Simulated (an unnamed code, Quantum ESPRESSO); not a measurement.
# Band edges of honeycomb InP, 1 layer under strain, part 2 of 2

How do the band edges of honeycomb InP, 1 layer move against the vacuum when the sheet is stretched?

Quantum ESPRESSO 7.5; plane-wave DFT, PBE, GBRV ultrasoft pseudopotentials; geometry by the unnamed code with PAW datasets.

So far: The structure; Relaxation with the unnamed code.

### 3. The script

Under ESM bc1 levels count from the vacuum, or from the mean of the two vacuum levels where the sheet has a dipole, so band edges at unlike strains can be compared.

Level of this step: plane-wave DFT, PBE, GBRV ultrasoft pseudopotentials (Quantum ESPRESSO 7.5).

Input file run.py:

```python
import json
import numpy as np
from ase import Atoms
from ase.calculators.espresso import Espresso, EspressoProfile

profile = EspressoProfile(command='mpirun -n 2 pw.x -nk 2', pseudo_dir='../pseudo')
pseudopotentials = {'In': 'in_pbe_v1.4.uspp.F.UPF', 'P': 'p_pbe_v1.5.uspp.F.UPF'}
system = {'ecutwfc': 40, 'ecutrho': 200, 'occupations': 'smearing', 'smearing': 'fd', 'degauss': 0.002}


def calculator(name, kpts, **extra):
    data = dict(control=dict(tprnfor=True, verbosity='high', disk_io='none'),
                system=system | extra,
                electrons=dict(conv_thr=1e-09, mixing_beta=0.4, mixing_mode='plain',
                               electron_maxstep=100))
    return Espresso(profile=profile, directory=name, pseudopotentials=pseudopotentials, kpts=kpts, input_data=data)


def centre(atoms):
    z = atoms.positions[:, 2]
    atoms.positions[:, 2] -= (z.max() + z.min()) / 2  # ESM wants the slab about z = 0
    return atoms

sheet = Atoms(
    ['P', 'In'],
    scaled_positions=[
        [0.6666666667, 0.3333333333, 0.4839290384],
        [0.3333333333, 0.6666666667, 0.5160709616]],
    cell=[
        [4.220317500022, 0.000000000000, 0.000000000000],
        [-2.110158750011, 3.654902167055, 0.000000000000],
        [0.000000000000, 0.000000000000, 15.500000000000]],
    pbc=True)

rows = []
for strain in [-0.03, -0.015, 0.0, 0.015, 0.03]:
    atoms = sheet.copy()
    atoms.set_cell(sheet.cell.array * [[1 + strain], [1 + strain], [1]], scale_atoms=True)
    atoms = centre(atoms)
    atoms.calc = calculator(f's{strain:+.3f}', (12, 12, 1), assume_isolated='esm', esm_bc='bc1', nbnd=13)
    energy = atoms.get_potential_energy()
    levels = np.array([atoms.calc.get_eigenvalues(kpt=i) for i in range(len(atoms.calc.get_ibz_k_points()))])
    top, bottom = levels[:, 8].max(), levels[:, 9].min()
    direct = (levels[:, 9] - levels[:, 8]).min()
    rows.append([strain, energy, top, bottom, direct])
    print(f'strain {strain:+.3f}: E = {energy:.5f} eV, valence top {top:.3f}, conduction bottom {bottom:.3f}, '
          f'gap {bottom - top:.3f}, least direct gap {direct:.3f} eV')

x, energy, top, bottom, direct = np.array(rows).T
area = np.linalg.norm(np.cross(*sheet.cell[:2]))
stiffness = np.polyfit(x, energy, 2)[0] / area * 16.0218  # C11 + C12, heights clamped
print(f'valence and conduction edges move by {np.polyfit(x, top, 1)[0]:.2f} and {np.polyfit(x, bottom, 1)[0]:.2f} eV per unit biaxial strain')
print(f'C11 + C12 with clamped heights: {stiffness:.1f} N/m')
json.dump(dict(rows=rows, stiffness=stiffness), open('result.json', 'w'))
```

Run with:

```sh
$ OMP_NUM_THREADS=1 python run.py
```

Log:

```text
strain -0.030: E = -2026.69892 eV, valence top -5.155, conduction bottom -3.557, gap 1.599, least direct gap 1.610 eV
strain -0.015: E = -2026.75393 eV, valence top -5.156, conduction bottom -3.835, gap 1.322, least direct gap 1.430 eV
strain +0.000: E = -2026.77062 eV, valence top -5.155, conduction bottom -4.099, gap 1.055, least direct gap 1.250 eV
strain +0.015: E = -2026.75478 eV, valence top -5.151, conduction bottom -4.347, gap 0.803, least direct gap 1.075 eV
strain +0.030: E = -2026.71146 eV, valence top -5.144, conduction bottom -4.573, gap 0.572, least direct gap 0.910 eV
valence and conduction edges move by 0.18 and -16.97 eV per unit biaxial strain
C11 + C12 with clamped heights: 75.6 N/m
```

The input that ASE wrote for the first run, and its log:

```
&CONTROL
   verbosity        = 'high'
   tprnfor          = .true.
   disk_io          = 'none'
   pseudo_dir       = '../pseudo'
/
&SYSTEM
   nbnd             = 13
   ecutwfc          = 40
   ecutrho          = 200
   occupations      = 'smearing'
   degauss          = 0.002
   smearing         = 'fd'
   assume_isolated  = 'esm'
   esm_bc           = 'bc1'
   ntyp             = 2
   nat              = 2
   ibrav            = 0
/
&ELECTRONS
   electron_maxstep = 100
   conv_thr         = 1e-09
   mixing_mode      = 'plain'
   mixing_beta      = 0.4
/
&IONS
/
&CELL
/
&FCP
/
&RISM
/
ATOMIC_SPECIES
P 30.973761998 p_pbe_v1.5.uspp.F.UPF
In 114.818 in_pbe_v1.4.uspp.F.UPF

K_POINTS automatic
12 12 1  0 0 0

CELL_PARAMETERS angstrom
4.09370797502134 0.00000000000000 0.00000000000000
-2.04685398751067 3.54525510204335 0.00000000000000
0.00000000000000 0.00000000000000 15.50000000000000

ATOMIC_POSITIONS angstrom
P 2.0468539877 1.1817517006 -0.2490999048  
In -0.0000000002 2.3635034015 0.2490999048
```

```text
Program PWSCF v.7.5 starts
[citation notice left out]

     Parallel version (MPI & OpenMP), running on       2 processor cores
     Number of MPI processes:                 2
     Threads/MPI process:                     1

     MPI processes distributed on     1 nodes
[... 1 line left out ...]

Warning: card &CELL ignored
Warning: card &FCP ignored
Warning: card &RISM ignored

     Current dimensions of program PWSCF are:
     Max number of different atomic species (ntypx) = 10
     Max number of k-points (npk) =  40000
     Max angular momentum in pseudopotentials (lmaxx) =  4
     Message from routine setup:
     using ibrav=0 with symmetry is DISCOURAGED, use correct ibrav instead

     K-points division:     npool     =       2
     Subspace diagonalization in iterative solution of the eigenvalue problem:
     a serial algorithm will be used

     G-vector sticks info
     --------------------
     sticks:   dense  smooth     PW     G-vecs:    dense   smooth      PW
     Sum         823     661    199                72581    51849    8339

     Using Slab Decomposition

     bravais-lattice index     =            0
     lattice parameter (alat)  =       7.7360  a.u.
     unit-cell volume          =    1518.0730 (a.u.)^3
     number of atoms/cell      =            2
     number of atomic types    =            2
     number of electrons       =        18.00
     number of Kohn-Sham states=           13
     kinetic-energy cutoff     =      40.0000  Ry
     charge density cutoff     =     200.0000  Ry
     scf convergence threshold =      1.0E-09
     mixing beta               =       0.4000
     number of iterations used =            8  plain     mixing
     Exchange-correlation=  SLA  PW   PBX  PBC
                           (   1   4   3   4   0   0   0)

     Effective Screening Medium Method
     =================================
     Boundary Conditions: Vacuum-Slab-Vacuum
     total charge in unit cell        =   0.0000
     grid points for fit at edges     =        4

[... 10 lines left out ...]
     PseudoPot. # 1 for P  read from file:
     ../pseudo/p_pbe_v1.5.uspp.F.UPF
     Pseudo is Ultrasoft + core correction, Zval =  5.0
     Generated by new atomic code, or converted to UPF format
     Using radial grid of  903 points,  6 beta functions with:
                l(1) =   0
                l(2) =   0
                l(3) =   1
                l(4) =   1
                l(5) =   2
                l(6) =   2
     Q(r) pseudized with  8 coefficients,  rinner =    1.300   1.300   1.300
                                                       1.300   1.300

     PseudoPot. # 2 for In read from file:
     ../pseudo/in_pbe_v1.4.uspp.F.UPF
     Pseudo is Ultrasoft + core correction, Zval = 13.0
     Generated by new atomic code, or converted to UPF format
     Using radial grid of  889 points,  6 beta functions with:
                l(1) =   0
[... 406 lines left out ...]

[... 1 line left out ...]

     total energy              =    -148.95963648 Ry
     estimated scf accuracy    <          4.8E-09 Ry

     iteration # 16     ecut=    40.00 Ry     beta= 0.40
[... 1 line left out ...]

[... 1 line left out ...]
------------------
[... 1 line left out ...]

     negative rho (up, down):  1.741E-04 0.000E+00

[... 1 line left out ...]

     End of self-consistent calculation

          k = 0.0000 0.0000 0.0000 (  6497 PWs)   bands (ev):

   -19.2415 -19.1078 -19.1078 -18.9570 -18.9570 -15.4576  -7.2404  -5.1661
    -5.1661  -3.5566  -1.5763   0.0587   0.0587

     occupation numbers
     1.0000   1.0000   1.0000   1.0000   1.0000   1.0000   1.0000   1.0000
     1.0000   0.0000   0.0000   0.0000   0.0000

[... 108 lines left out ...]

     the Fermi energy is    -4.5373 ev

!    total energy              =    -148.95963648 Ry
     estimated scf accuracy    <          9.8E-10 Ry
     smearing contrib. (-TS)   =      -0.00000000 Ry
     internal energy E=F+TS    =    -148.95963648 Ry

     The total energy is F=E-TS. E is the sum of the following terms:
     one-electron contribution =      49.29299172 Ry
     hartree contribution      =     -20.16896880 Ry
     xc contribution           =     -43.68969539 Ry
     ewald contribution        =    -134.39396401 Ry

     convergence has been achieved in  16 iterations

     negative rho (up, down):  1.741E-04 0.000E+00

     Forces acting on atoms (cartesian axes, Ry/au):

     atom    1 type  1   force =     0.00000000    0.00000000   -0.00769688
     atom    2 type  2   force =     0.00000000    0.00000000    0.00767401
     The non-local contrib.  to forces
     atom    1 type  1   force =     0.00000000    0.00000000    0.19081337
     atom    2 type  2   force =     0.00000000    0.00000000    0.09498534
     The ionic contribution  to forces
     atom    1 type  1   force =    -0.00000000    0.00000000   -5.84510127
     atom    2 type  2   force =     0.00000000   -0.00000000    5.84510127
     The local contribution  to forces
     atom    1 type  1   force =    -0.00000000    0.00000000    5.65798250
     atom    2 type  2   force =     0.00000003   -0.00000002   -5.92296728
     The core correction contribution to forces
     atom    1 type  1   force =     0.00000000   -0.00000000   -0.01137841
     atom    2 type  2   force =     0.00000000   -0.00000000   -0.00939815
     The Hubbard contrib.    to forces
     atom    1 type  1   force =     0.00000000    0.00000000    0.00000000
     atom    2 type  2   force =     0.00000000    0.00000000    0.00000000
     The SCF correction term to forces
     atom    1 type  1   force =    -0.00000000    0.00000000   -0.00001307
     atom    2 type  2   force =     0.00000000   -0.00000000   -0.00004717

     Total force =     0.010869     Total SCF correction =     0.000049
     Message from routine punch:
     Nothing written, as per user request (disk_io='none')

[... 1 line left out ...]

[... 1 line left out ...]

[... 1 line left out ...]

[... 3 lines left out ...]

[... 1 line left out ...]

[... 2 lines left out ...]

[... 1 line left out ...]

[... 1 line left out ...]

=------------------------------------------------------------------------------=
   JOB DONE.
=------------------------------------------------------------------------------=
```

Read from the output:

- biaxial stiffness: 75.57 N/m

Table of band edge from the vacuum level by biaxial strain:

```tsv
biaxial strain (%)	valence top (eV)	conduction bottom (eV)
-3.00	-5.16	-3.56
-1.50	-5.16	-3.83
0.00	-5.15	-4.10
1.50	-5.15	-4.35
3.00	-5.14	-4.57
```

Gap against biaxial strain:

```tsv
biaxial strain (%)	on the mesh (eV)	least direct (eV)
-3.00	1.60	1.61
-1.50	1.32	1.43
0.00	1.06	1.25
1.50	0.803	1.07
3.00	0.572	0.909
```

Energy over the lowest against biaxial strain:

```tsv
biaxial strain (%)	energy over the lowest (meV)
-3.00	71.7
-1.50	16.7
0.00	0
1.50	15.8
3.00	59.2
```

### 4. Running the series: RPBE, GBRV ultrasoft

Level of this step: plane-wave DFT, RPBE, GBRV ultrasoft pseudopotentials made under PBE (Quantum ESPRESSO 7.5). input_dft overrides the functional of the files.

run.py is the input of step 3 with these lines changed:

```diff
@@ -7,3 +7,3 @@
 pseudopotentials = {'In': 'in_pbe_v1.4.uspp.F.UPF', 'P': 'p_pbe_v1.5.uspp.F.UPF'}
-system = {'ecutwfc': 40, 'ecutrho': 200, 'occupations': 'smearing', 'smearing': 'fd', 'degauss': 0.002}
+system = {'ecutwfc': 40, 'ecutrho': 200, 'input_dft': 'rpbe', 'occupations': 'smearing', 'smearing': 'fd', 'degauss': 0.002}
```

Run with:

```sh
$ OMP_NUM_THREADS=1 python run.py
```

Log:

```text
strain -0.030: E = -2028.03646 eV, valence top -5.051, conduction bottom -3.363, gap 1.687, least direct gap 1.690 eV
strain -0.015: E = -2028.11003 eV, valence top -5.051, conduction bottom -3.639, gap 1.412, least direct gap 1.513 eV
strain +0.000: E = -2028.14454 eV, valence top -5.049, conduction bottom -3.904, gap 1.145, least direct gap 1.333 eV
strain +0.015: E = -2028.14581 eV, valence top -5.045, conduction bottom -4.153, gap 0.892, least direct gap 1.157 eV
strain +0.030: E = -2028.11890 eV, valence top -5.039, conduction bottom -4.381, gap 0.657, least direct gap 0.989 eV
valence and conduction edges move by 0.19 and -17.00 eV per unit biaxial strain
C11 + C12 with clamped heights: 77.2 N/m
```

Numbers from this step:

* biaxial stiffness: 77.23 N/m

Table of band edge from the vacuum level by biaxial strain:

```tsv
biaxial strain (%)	valence top (eV)	conduction bottom (eV)
-3.00	-5.05	-3.36
-1.50	-5.05	-3.64
0.00	-5.05	-3.90
1.50	-5.05	-4.15
3.00	-5.04	-4.38
```

Table of gap by biaxial strain:

```tsv
biaxial strain (%)	on the mesh (eV)	least direct (eV)
-3.00	1.69	1.69
-1.50	1.41	1.51
0.00	1.14	1.33
1.50	0.892	1.16
3.00	0.657	0.989
```

The energy over the lowest by biaxial strain:

```tsv
biaxial strain (%)	energy over the lowest (meV)
-3.00	109
-1.50	35.8
0.00	1.27
1.50	0
3.00	26.9
```

### 5. The arithmetic

Under equal strain ε in the plane, E = A (C11 + C12) ε². From the points at ±1.5 %: d²E/dε² = (16.69 + 15.84 − 2 × 0.00) meV / 0.015² = 145 eV, and 145/(2 × 15.425 Å²) × 16.02 = 75 N/m.

### 6. Outcome

```yaml
c11_c12_heights_clamped_pbe_gbrv_ultrasoft: 76 N/m
gap_on_the_mesh_at_zero_strain_pbe_gbrv_ultrasoft: 1.06 eV
valence_top_below_the_mean_of_the_two_vacuum_levels_at_zero_strain_pbe_gbrv_ultrasoft: 5.15 eV
shift_of_the_valence_top_per_unit_biaxial_strain_pbe_gbrv_ultrasoft: 0.2 eV
shift_of_the_conduction_bottom_per_unit_biaxial_strain_pbe_gbrv_ultrasoft: -17.0 eV
c11_c12_heights_clamped_rpbe_gbrv_ultrasoft_made_under_pbe: 77 N/m
gap_on_the_mesh_at_zero_strain_rpbe_gbrv_ultrasoft_made_under_pbe: 1.14 eV
valence_top_below_the_mean_of_the_two_vacuum_levels_at_zero_strain_rpbe_gbrv_ultrasoft_made_under_pbe: 5.05 eV
shift_of_the_valence_top_per_unit_biaxial_strain_rpbe_gbrv_ultrasoft_made_under_pbe: 0.2 eV
shift_of_the_conduction_bottom_per_unit_biaxial_strain_rpbe_gbrv_ultrasoft_made_under_pbe: -17.0 eV
```

What this shows: The sheet's biaxial stiffness comes to 76 N/m and its gap at zero strain to 1.06 eV (PBE, GBRV ultrasoft). From −3 % to +3 % the gap on the mesh goes from 1.60 to 0.57 eV; it is indirect at every strain. Heights are clamped under strain, which makes a sheet with several atomic planes too stiff. Zero strain is the PBE cell; under RPBE the energy is lowest near +0.9 %, so its stiffness is taken away from its own minimum. Semilocal gaps are too small. The sheet carries a dipole, so the two faces have unlike vacuum levels and the zero lies between them. Spin-orbit coupling is left out; depending on the atoms that carry the levels of interest, it can split and shift them by tens to hundreds of meV.

[Logs are printed without paths, hosts, clocks, repeated set-up lines and the standing remarks that a program may print on its own settings, such as how far it seeks lower states.]

[Hosts, paths, dates, database ids (printed as entryN), source tags and the programs' standing remarks are cut or masked in the printed files.]

[Maps of the electrostatic potential energy from the unnamed code leave out the sawtooth potential of an applied field or a dipole correction, so their vacuum need not be flat; planar profiles and work functions include it.]
